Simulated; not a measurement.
# Simulated STM of Ag(100)-(2x1) missing row, part 2 of 3

What would an STM show on Ag(100)-(2x1) missing row at several biases?

Plane-wave DFT, PBEsol, built-in PAW (the session's first sound run).

So far, work function, upper face (eV): step 2 (relaxing the slab) 4.19.

## (3) Band densities for the images

This step: plane-wave DFT, PBEsol, built-in PAW; Tersoff-Hamann images.

In the Tersoff-Hamann model the current follows the density of the states between the Fermi level and the bias, at the tip's place. That density is a faint tail, so the mesh is dense, empty bands are added and converged tightly, and narrow windows give the spectrum.

The input, input.yaml:

```yaml
crystal:
  lattice:
    - [5.7841334701, 0.0, 0.0]
    - [0.0, 2.8920667351, 0.0]
    - [0.0, 0.0, 23.135]
  atoms:
    - { symbol: Ag, position: [0.25, 0.5, 0.3674086881] }
    - { symbol: Ag, position: [0.75, 0.5, 0.3674086881] }
    - { symbol: Ag, position: [0.0, 0.0, 0.455802896] }
    - { symbol: Ag, position: [0.5, 0.0, 0.455802896] }
    - { symbol: Ag, position: [0.2571070238, 0.5, 0.5420674355] }
    - { symbol: Ag, position: [0.7428929762, 0.5, 0.5420674355] }
    - { symbol: Ag, position: [0.0, 0.0, 0.6211878658] }
kpoints:
  mp_grid: { grid: [10, 20, 1] }
hamiltonian:
  xc: pbesol
scf:
  occupations: { method: fermi_dirac, width: 0.05 }
  convergence: { dr2_threshold: 1.0e-09 }
  n_extra_bands: 17
efield:
  axis: 3
  dipole_correction: true
  ramp_position: 0.97
  ramp_width: 0.06
output:
  band_densities:
    - { e_range: [-0.3, 0] }
    - { e_range: [-1.0, 0] }
    - { e_range: [-2.0, 0] }
    - { e_range: [0, 0.3] }
    - { e_range: [0, 1.0] }
    - { e_range: [0, 2.0] }
    - { e_range: [-2.0, -1.8] }
    - { e_range: [-1.8, -1.6] }
    - { e_range: [-1.6, -1.4] }
    - { e_range: [-1.4, -1.2] }
    - { e_range: [-1.2, -1.0] }
    - { e_range: [-1.0, -0.8] }
    - { e_range: [-0.8, -0.6] }
    - { e_range: [-0.6, -0.4] }
    - { e_range: [-0.4, -0.2] }
    - { e_range: [-0.2, 0.0] }
    - { e_range: [0.0, 0.2] }
    - { e_range: [0.2, 0.4] }
    - { e_range: [0.4, 0.6] }
    - { e_range: [0.6, 0.8] }
    - { e_range: [0.8, 1.0] }
    - { e_range: [1.0, 1.2] }
    - { e_range: [1.2, 1.4] }
    - { e_range: [1.4, 1.6] }
    - { e_range: [1.6, 1.8] }
    - { e_range: [1.8, 2.0] }
  band_residual_tolerance: 0.0001
  dos: { projected: true, e_range: [-5, 4] }
  write_potential: true
  write_density: true
  volumetric_format: npy
```

Started as:

```
> dft run input.yaml --threads 4 --pin off --max-ram 6144MiB --backend cpu --events-out ev --progress --plain --runs-dir out
```

Numbers of over 12 decimals in the logs are rounded to 6 here.

Output:

```text
[...]
Crystal: 7 atoms, lattice volume = 387.005 Å³
Basis set: ecut = 420 eV, 7567 PW (Γ)
Bands: 84, of which v1, the nominal top of the filled ones, is band 67 counted from 1 (66 counted from 0)
Symmetry: 4 space group operations
[...]
k-points: 66 of 200
[...]
SCF iter   1: F=—  HF=-52653.166472 eV  |F-HF|=—  |Δ(HF+E_count)|=         —  Δρ=4.84e-3  dr2=8.68e-2  ethr=1.77e-3  p=0.011 e·Å  D=5.18e-3 V/Å  ΔV_dip=-0.12 eV  dr2_dipole=2.35e-5  V_vac-E_F(+/−)=4.25/4.37 eV  ⟨swp⟩=7.3  Hψ=23488  notcnv=0  defer=335
[...]
SCF iter   9: F=-52653.147847 eV  HF=-52653.147847 eV  |F-HF|=9.02e-10  |Δ(HF+E_count)|=   1.60e-9  Δρ=4.48e-7  dr2=6.56e-10  ethr=1.00e-12  p=0.012 e·Å  D=5.80e-3 V/Å  ΔV_dip=-0.13 eV  dr2_dipole=6.31e-12  V_vac-E_F(+/−)=4.20/4.33 eV  ⟨swp⟩=19.2  Hψ=31294  notcnv=0
SCF 1 converged in 9 iterations: F = -52653.147847 eV  dr2 = 6.56e-10
[...]
SCF converged after 9 iterations
Free energy (F): -52653.147847 eV
[...]
Internal energy: -52653.131677 eV  (E = F + TS)
E sigma→0 (E₀):  -52653.139762 eV
Entropy (-TS):   -0.016170 eV (-2.310 meV/atom)
Fermi energy:    2.355620 eV
Dipole field:    D = 0.005801 V/Å  (p = 0.012406 e·Å, saw-weighted, corrected)
Work function:   Φ+ = 4.1993 eV   Φ− = 4.3335 eV
[...]
--- Band table (eV; the first three rows and the last of 66) ---
  k-point 0: bands = [... 63 lower, -0.4192, -0.3715, 0.2324, 1.9159, 2.1967, 2.5324, 2.8074, 3.8636, ... 13 higher]
  k-point 1: bands = [... 63 lower, -0.4727, -0.4274, 0.3527, 1.9881, 2.2540, 2.6328, 2.9007, 3.9315, ... 13 higher]
  k-point 2: bands = [... 63 lower, -0.5164, -0.4087, 0.6113, 2.1846, 2.4136, 2.9010, 3.1768, 4.1249, ... 13 higher]
  k-point 65: bands = [... 63 lower, 3.0072, 3.1951, 3.1959, 3.2714, 4.2324, 4.5256, 4.6779, 5.6426, ... 13 higher]
--- Band densities, each state counted as filled ---
  window                                       electrons  max residual (eV)  cut levels
  e_range: [-0.3, 0]                            0.580000             3.6e-6           0
  e_range: [-1, 0]                              1.870000             3.6e-6           0
  e_range: [-2, 0]                              3.550000             3.6e-6           0
  e_range: [0, 0.3]                             0.550000             1.4e-5           0
  e_range: [0, 1]                               2.200000             5.0e-5           0
  e_range: [0, 2]                               4.480000             5.0e-5           0
  e_range: [-2, -1.8]                           0.220000             2.7e-6           0
  e_range: [-1.8, -1.6]                         0.440000             2.6e-6           0
  e_range: [-1.6, -1.4]                         0.360000             2.0e-6           0
  e_range: [-1.4, -1.2]                         0.240000             3.2e-6           0
  e_range: [-1.2, -1]                           0.420000             1.7e-6           0
  e_range: [-1, -0.8]                           0.280000             2.5e-6           0
  e_range: [-0.8, -0.6]                         0.510000             2.7e-6           0
  e_range: [-0.6, -0.4]                         0.300000             3.1e-6           0
  e_range: [-0.4, -0.2]                         0.290000             3.1e-6           0
  e_range: [-0.2, 0]                            0.490000             3.6e-6           0
  e_range: [0, 0.2]                             0.390000             1.4e-5           0
  e_range: [0.2, 0.4]                           0.340000             1.4e-5           0
  e_range: [0.4, 0.6]                           0.510000             5.0e-5           0
  e_range: [0.6, 0.8]                           0.370000             4.8e-5           0
  e_range: [0.8, 1]                             0.590000             4.9e-5           0
  e_range: [1, 1.2]                             0.430000             4.3e-5           0
  e_range: [1.2, 1.4]                           0.520000             1.9e-5           0
  e_range: [1.4, 1.6]                           0.520000             2.2e-5           0
  e_range: [1.6, 1.8]                           0.420000             3.4e-5           0
  e_range: [1.8, 2]                             0.390000             2.2e-5           0
```

Wall time 70 s (4 threads of Arm Neoverse V2, shared host); peak memory 2.4 GiB; 4.6 min of CPU time.

In the SCF lines HF is the Harris–Foulkes energy and dr2 the Hartree energy of the density residual, in eV; the loop may stop once dr2 is under the threshold and the program's other checks hold. Hψ counts applications of the Hamiltonian.

Numbers from this step:

| Item | Value |
| --- | --- |
| energy at zero smearing | -52653.1398 eV |
| work function, upper face | 4.199 eV |
| work function, lower face | 4.334 eV |
| dipole along the normal | 0.01241 e·Å |
| decay constant at -0.3 V | 1.180 Å⁻¹ |
| decay constant at -1 V | 1.188 Å⁻¹ |
| decay constant at -2 V | 1.208 Å⁻¹ |
| decay constant at +0.3 V | 1.182 Å⁻¹ |
| decay constant at +1 V | 1.004 Å⁻¹ |
| decay constant at +2 V | 0.9402 Å⁻¹ |
| step between the vacuum levels | -0.1342 eV |

Tip height over the top atom over a1 and a2. Constant current at the density 1.054e-05 e/Å^3, sample bias +0.3 V.

Ten even steps from '_' (2.92 Å) to '@' (3.75 Å):
```
@@@@@@%%##**++--::______::--++**##%%@@@@
@@@@@@%%##**++--::______::--++**##%%@@@@
@@@@@@%%##**++--::______::--++**##%%@@@@
@@@@@@%%##**++--::______::--++**##%%@@@@
@@@@@@%%##**++--::______::--++**##%%@@@@
@@@@@@%%##**++--..______..--++**##%%@@@@
@@@@@@%%##**++--..______..--++**##%%@@@@
@@@@@@%%##**++--..______..--++**##%%@@@@
@@@@@@%%##**++--..______..--++**##%%@@@@
@@@@@@%%##**++--..______..--++**##%%@@@@
@@@@@@%%##**++--..______..--++**##%%@@@@
@@@@@@%%##**++--..______..--++**##%%@@@@
@@@@@@%%##**++--..______..--++**##%%@@@@
@@@@@@%%##**++--..______..--++**##%%@@@@
@@@@@@%%##**++--::______::--++**##%%@@@@
@@@@@@%%##**++--::______::--++**##%%@@@@
@@@@@@%%##**++--::______::--++**##%%@@@@
@@@@@@%%##**++--::______::--++**##%%@@@@
@@@@@@%%##**++--::______::--++**##%%@@@@
@@@@@@%%##**++--::______::--++**##%%@@@@
```
Columns: a1 from 0 to 0.95; rows upwards: a2 from 0 to 0.95.

Tip height over the top atom over a1 and a2. Constant current at the density 1.245e-04 e/Å^3, sample bias +1 V.

Ten even steps from '_' (2.85 Å) to '@' (3.77 Å):
```
@@@@@@%%##**++--::______::--++**##%%@@@@
@@@@@@%%##**++--::______::--++**##%%@@@@
@@@@@@%%##**++--::______::--++**##%%@@@@
@@@@@@%%##**++--::______::--++**##%%@@@@
@@@@@@%%##**++--::______::--++**##%%@@@@
@@@@@@%%##**++--..______..--++**##%%@@@@
@@@@@@%%##**++--..______..--++**##%%@@@@
@@@@@@%%##**++--..______..--++**##%%@@@@
@@@@@@%%##**++--..______..--++**##%%@@@@
@@@@@@%%##**++--..______..--++**##%%@@@@
@@@@@@%%##**++--..______..--++**##%%@@@@
@@@@@@%%##**++--..______..--++**##%%@@@@
@@@@@@%%##**++--..______..--++**##%%@@@@
@@@@@@%%##**++--..______..--++**##%%@@@@
@@@@@@%%##**++--::______::--++**##%%@@@@
@@@@@@%%##**++--::______::--++**##%%@@@@
@@@@@@%%##**++--::______::--++**##%%@@@@
@@@@@@%%##**++--::______::--++**##%%@@@@
@@@@@@%%##**++--::______::--++**##%%@@@@
@@@@@@%%##**++--::______::--++**##%%@@@@
```
Columns: a1 from 0 to 0.95; rows upwards: a2 from 0 to 0.95.

Tip height over the top atom over a1 and a2. Constant current at the density 3.992e-05 e/Å^3, sample bias -1 V.

Ten even steps from '0' (2.87 Å) to '9' (3.76 Å):
```
99987653200023567899
99987653200023567899
99987653200023567899
99987653200023567899
99987653200023567899
99987653100013567899
99987653100013567899
99987653100013567899
99987653100013567899
99987653100013567899
99987653100013567899
99987653100013567899
99987653100013567899
99987653100013567899
99987653200023567899
99987653200023567899
99987653200023567899
99987653200023567899
99987653200023567899
99987653200023567899
```
Columns: a1 from 0 to 0.95; rows upwards: a2 from 0 to 0.95.

Tip height over the top atom over a1 and a2. Constant current at the density 6.081e-05 e/Å^3, sample bias -2 V.

Ten even steps from '_' (2.88 Å) to '@' (3.75 Å):
```
@@@@@@%%##**++--::______::--++**##%%@@@@
@@@@@@%%##**++--::______::--++**##%%@@@@
@@@@@@%%##**++--::______::--++**##%%@@@@
@@@@@@%%##**++--::______::--++**##%%@@@@
@@@@@@%%##**++--::______::--++**##%%@@@@
@@@@@@%%##**++--::______::--++**##%%@@@@
@@@@@@%%##**++--..______..--++**##%%@@@@
@@@@@@%%##**++--..______..--++**##%%@@@@
@@@@@@%%##**++--..______..--++**##%%@@@@
@@@@@@%%##**++--..______..--++**##%%@@@@
@@@@@@%%##**++--..______..--++**##%%@@@@
@@@@@@%%##**++--..______..--++**##%%@@@@
@@@@@@%%##**++--..______..--++**##%%@@@@
@@@@@@%%##**++--::______::--++**##%%@@@@
@@@@@@%%##**++--::______::--++**##%%@@@@
@@@@@@%%##**++--::______::--++**##%%@@@@
@@@@@@%%##**++--::______::--++**##%%@@@@
@@@@@@%%##**++--::______::--++**##%%@@@@
@@@@@@%%##**++--::______::--++**##%%@@@@
@@@@@@%%##**++--::______::--++**##%%@@@@
```
Columns: a1 from 0 to 0.95; rows upwards: a2 from 0 to 0.95.

Density over a1 and a2. Constant height 3.5 Å over the top atom, sample bias +0.3 V.

Ten even steps from '_' (0.34 × 1e-5 e/Å³) to '@' (1.94 × 1e-5 e/Å³):
```
@@@@%%##++==::..__________..::==++##%%@@
@@@@%%##++==::..__________..::==++##%%@@
@@@@%%##++==::..__________..::==++##%%@@
@@@@%%##++==::..__________..::==++##%%@@
@@@@%%##++==::..__________..::==++##%%@@
@@@@%%##++==::..__________..::==++##%%@@
@@@@%%##++--::..__________..::--++##%%@@
@@@@%%**++--::..__________..::--++**%%@@
@@@@%%**++--::..__________..::--++**%%@@
@@@@%%**++--::..__________..::--++**%%@@
@@@@%%**++--::..__________..::--++**%%@@
@@@@%%**++--::..__________..::--++**%%@@
@@@@%%##++--::..__________..::--++##%%@@
@@@@%%##++==::..__________..::==++##%%@@
@@@@%%##++==::..__________..::==++##%%@@
@@@@%%##++==::..__________..::==++##%%@@
@@@@%%##++==::..__________..::==++##%%@@
@@@@%%##++==::..__________..::==++##%%@@
@@@@%%##++==::..__________..::==++##%%@@
@@@@%%##++==::..__________..::==++##%%@@
```
Columns: a1 from 0 to 0.95; rows upwards: a2 from 0 to 0.95.

The local density of states 4 A over the top atom by energy, zero at the Fermi level; values in e/(Å³ eV):

```
energy (eV)  mean over the cell  over Ag (atom 7)
      -1.90              2.8e-6            4.9e-6
      -1.70              7.7e-6            1.4e-5
      -1.50              7.8e-6            1.4e-5
      -1.30              1.0e-6            1.7e-6
      -1.10              1.1e-5            1.9e-5
      -0.90              1.2e-5            2.2e-5
      -0.70              2.1e-5            3.8e-5
      -0.50              7.4e-6            1.3e-5
      -0.30              1.2e-5            2.3e-5
      -0.10              8.9e-6            1.4e-5
       0.10              1.3e-5            2.4e-5
       0.30              1.1e-5            1.7e-5
       0.50              7.5e-5            1.2e-4
       0.70              5.9e-5            1.0e-4
       0.90              7.1e-5            1.2e-4
       1.10              7.1e-5            1.2e-4
       1.30              9.4e-5            1.3e-4
       1.50              1.5e-4            2.7e-4
       1.70              9.5e-5            1.6e-4
       1.90              1.2e-4            1.9e-4
```

States from -1 to 0 eV. Planar mean of the window's density against height over the top atom:

```
height over the top atom (Å)  planar mean of the window's density (e/Å³)
                        1.50                                     0.00312
                        1.75                                     0.00194
                        2.00                                     0.00117
                        2.25                                      6.8e-4
                        2.50                                      3.9e-4
                        2.75                                      2.2e-4
                        3.00                                      1.3e-4
                        3.25                                      7.1e-5
                        3.50                                      4.0e-5
                        3.75                                      2.2e-5
                        4.00                                      1.2e-5
                        4.25                                      6.7e-6
                        4.50                                      3.7e-6
                        4.75                                      2.0e-6
                        5.00                                      1.1e-6
                        5.25                                      6.0e-7
                        5.50                                      3.3e-7
                        5.75                                      1.8e-7
                        6.00                                      9.7e-8
                        6.25                                      5.3e-8
                        6.50                                      2.9e-8
                        6.75                                      1.6e-8
                        7.00                                      8.9e-9
```

Projected DOS per atom over height of the atomic layer and energy from the Fermi level. Layers: Ag2 Ag2 Ag2 Ag from below.

Values in states/eV, 22 rows by 4 columns, each cell a mean:
```
0.21 0.14 0.11 0.11
0.25 0.11 0.11 0.08
0.21 0.12 0.13 0.09
0.10 0.13 0.14 0.11
0.14 0.16 0.19 0.13
0.14 0.16 0.19 0.15
0.18 0.22 0.23 0.21
0.20 0.20 0.19 0.26
0.22 0.23 0.21 0.30
0.22 0.20 0.18 0.24
0.26 0.19 0.21 0.29
0.29 0.21 0.24 0.36
0.23 0.19 0.19 0.26
0.24 0.20 0.20 0.29
0.28 0.23 0.24 0.33
0.32 0.21 0.24 0.25
1.81 2.06 2.67 2.75
4.11 3.53 3.19 3.79
4.49 2.34 2.90 4.40
4.20 2.23 2.77 4.71
3.28 2.83 3.30 2.88
2.81 2.80 3.34 3.06
```
Columns: height of the atomic layer (Å) from 8.5 to 14.4 (not evenly spaced); rows upwards: energy from the Fermi level (eV) from -4.97 to 3.92.

Band density in the ca plane at fractional y = 0.500, with atoms of Ag within 0.2 Å of it.

Values in units of 1e-2 Å⁻³, 8 rows by 16 columns, each cell a mean:
```
0.0 0.0 0.0 0.1 0.5 0.5 0.3 0.3 0.3 0.4 0.3 0.3 0.1 0.0 0.0 0.0
0.0 0.0 0.0 0.1 0.4 1.3 0.2 0.3 0.3 1.2 0.3 0.2 0.1 0.0 0.0 0.0
0.0 0.0 0.0 0.1 0.3 0.8 0.2 0.3 0.4 1.1 0.3 0.1 0.0 0.0 0.0 0.0
0.0 0.0 0.0 0.1 0.3 0.4 0.4 0.4 0.5 0.6 0.4 0.1 0.0 0.0 0.0 0.0
0.0 0.0 0.0 0.1 0.3 0.4 0.3 0.4 0.5 0.6 0.4 0.1 0.0 0.0 0.0 0.0
0.0 0.0 0.0 0.1 0.4 1.2 0.2 0.3 0.4 1.5 0.3 0.1 0.0 0.0 0.0 0.0
0.0 0.0 0.0 0.1 0.4 0.9 0.2 0.3 0.3 0.8 0.3 0.2 0.1 0.0 0.0 0.0
0.0 0.0 0.0 0.1 0.5 0.5 0.3 0.4 0.4 0.4 0.3 0.4 0.2 0.0 0.0 0.0
```
Columns run along c (16.0 Å, from fractional 0.15 to 0.84 of the cell), rows up along a (5.8 Å). Atoms in or near the plane, at fractional coordinates: Ag at (0.37, 0.25), Ag at (0.37, 0.75), Ag at (0.54, 0.26), Ag at (0.54, 0.74).

Band density in the ca plane at fractional y = 0.500, with atoms of Ag within 0.2 Å of it.

Values in units of 1e-2 Å⁻³, 8 rows by 16 columns, each cell a mean:
```
0.0 0.0 0.0 0.4 1.5 1.5 0.9 1.1 1.1 1.2 1.1 1.4 0.7 0.1 0.0 0.0
0.0 0.0 0.0 0.4 1.7 4.6 0.8 0.9 1.3 5.2 1.0 0.9 0.4 0.1 0.0 0.0
0.0 0.0 0.0 0.3 1.5 3.0 0.8 0.9 1.8 4.0 1.1 0.5 0.1 0.0 0.0 0.0
0.0 0.0 0.0 0.2 1.0 1.3 1.0 1.0 1.2 1.6 1.1 0.3 0.1 0.0 0.0 0.0
0.0 0.0 0.0 0.2 1.1 1.3 0.9 1.0 1.3 1.7 1.1 0.3 0.1 0.0 0.0 0.0
0.0 0.0 0.0 0.4 1.6 4.4 0.8 0.9 1.8 5.4 1.1 0.5 0.2 0.0 0.0 0.0
0.0 0.0 0.0 0.4 1.6 3.3 0.8 0.9 1.1 3.7 1.0 1.1 0.5 0.1 0.0 0.0
0.0 0.0 0.0 0.4 1.5 1.5 0.9 1.1 1.1 1.0 1.1 1.5 0.8 0.1 0.0 0.0
```
Columns run along c (16.0 Å, from fractional 0.15 to 0.84 of the cell), rows up along a (5.8 Å). Atoms in or near the plane, at fractional coordinates: Ag at (0.37, 0.25), Ag at (0.37, 0.75), Ag at (0.54, 0.26), Ag at (0.54, 0.74).

Band density in the ca plane at fractional y = 0.500, with atoms of Ag within 0.2 Å of it.

Values in Å⁻³, 8 rows by 16 columns, each cell a mean:
```
0.00 0.00 0.00 0.01 0.02 0.03 0.02 0.02 0.02 0.02 0.02 0.03 0.01 0.00 0.00 0.00
0.00 0.00 0.00 0.01 0.03 0.09 0.02 0.01 0.03 0.11 0.02 0.02 0.01 0.00 0.00 0.00
0.00 0.00 0.00 0.01 0.03 0.07 0.02 0.02 0.03 0.08 0.02 0.01 0.00 0.00 0.00 0.00
0.00 0.00 0.00 0.01 0.02 0.03 0.02 0.02 0.02 0.03 0.02 0.00 0.00 0.00 0.00 0.00
0.00 0.00 0.00 0.01 0.02 0.03 0.02 0.02 0.03 0.03 0.02 0.00 0.00 0.00 0.00 0.00
0.00 0.00 0.00 0.01 0.03 0.09 0.02 0.02 0.04 0.11 0.02 0.01 0.00 0.00 0.00 0.00
0.00 0.00 0.00 0.01 0.03 0.07 0.02 0.02 0.02 0.07 0.02 0.02 0.01 0.00 0.00 0.00
0.00 0.00 0.00 0.01 0.02 0.02 0.02 0.02 0.02 0.02 0.02 0.03 0.01 0.00 0.00 0.00
```
Columns run along c (16.0 Å, from fractional 0.15 to 0.84 of the cell), rows up along a (5.8 Å). Atoms in or near the plane, at fractional coordinates: Ag at (0.37, 0.25), Ag at (0.37, 0.75), Ag at (0.54, 0.26), Ag at (0.54, 0.74).

By hand: a state at energy E under a flat barrier decays with κ = 0.512 √(barrier in eV) Å⁻¹. For the window at +0.3 V the mean barrier is 4.20 − (+0.15) = 4.05 eV, so κ = 1.03 Å⁻¹ for states at the zone centre; the fit gives 1.18 Å⁻¹. It is larger, as for states with momentum along the surface, which decay faster.

Over the biases and setpoints the corrugation runs from 0.74 to 0.95 Å.

[end of part 2 of 3]

[Logs are printed without paths, hosts, clocks, repeated set-up lines and the standing remarks that a program may print on its own settings, such as how far it seeks lower states.]

[Hosts, paths, dates, database ids (printed as entryN), source tags and the programs' standing remarks are cut or masked in the printed files.]
